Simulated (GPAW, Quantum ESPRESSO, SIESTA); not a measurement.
# zincblende GaAs: pressure against volume, fitted and tested on a withheld row

System: zincblende GaAs, 1 Ga and 1 As in the cell, space group F-43m.

Method: Kohn-Sham DFT, PBE, GBRV 1.5 ultrasoft pseudopotentials, plane waves (Quantum ESPRESSO 7.5). Settings shared by all rows: setting pp gbrv-pbe-1.5, setting xc PBE, setting ecut 45, setting ecutrho 270, setting stress on, setting alpha 0.7, setting mix plain, setting width 0.01, setting sym 1, setting ε 1.00e-8, setting k (7, 7, 7), 7×7×7 k-mesh.

Each row is one run; the cell is scaled evenly and the fractional positions agree within 0.0002.

Computed values, one withheld (times on 2 MPI ranks of Arm Neoverse V2, shared host):

```
volume (Å³/atom)  pressure (GPa)   time
          21.863           5.891  5.2 s
          22.338               ?    7 s
          22.813           2.438  7.1 s
          23.288           0.978  7.2 s
          23.764          -0.295  7.5 s
          24.239          -1.419  7.4 s
          24.714          -2.375  8.3 s
           25.19          -3.265  8.7 s
          25.665          -4.095  8.6 s
```

Q: What pressure should the row at volume = 22.338 Å³/atom hold? Fit a suitable law to the other rows.

**Law.** The bulk modulus is B = −dP/d ln V, and it changes with volume, so the pressure is fitted as a parabola in u = ln(V/23.764). In symbols, P = c0 + c1 u + c2 u², with pressure in GPa.

**Fit.** Least squares on 8 rows gives c0 = -0.28358, c1 = -60.8227 and c2 = 155.546.

```
volume (Å³/atom)          u  computed      fit  computed − fit
          21.863  -0.083376     5.891   5.8689          0.0221
          22.813  -0.040841     2.438   2.4599         -0.0219
          23.288  -0.020234     0.978   1.0108         -0.0328
          23.764          0    -0.295  -0.2836         -0.0114
          24.239   0.019791    -1.419  -1.4264          0.0074
          24.714   0.039198    -2.375  -2.4287          0.0537
           25.19   0.058275    -3.265  -3.2998          0.0348
          25.665   0.076956    -4.095  -4.0431         -0.0519
```

At V = 23.764, where u = 0, the slope gives B = −dP/d ln V = 60.8 GPa. The fit crosses zero pressure at u = -0.00461, V = 23.65 Å³/atom.

**Prediction.** At volume = 22.338 Å³/atom, u = -0.061883, so the law predicts 4.0759 GPa. The computed value is 4.047 GPa, 0.0289 below the prediction (0.7 % of it). The row lies between fitted rows, so this is an interpolation. The miss is about equal to the rms residual of the fit, 0.0336.

[Logs are printed without paths, hosts, clocks, repeated set-up lines and the standing remarks that a program may print on its own settings, such as how far it seeks lower states.]

[Hosts, paths, dates, database ids (printed as entryN), source tags and the programs' standing remarks are cut or masked in the printed files.]
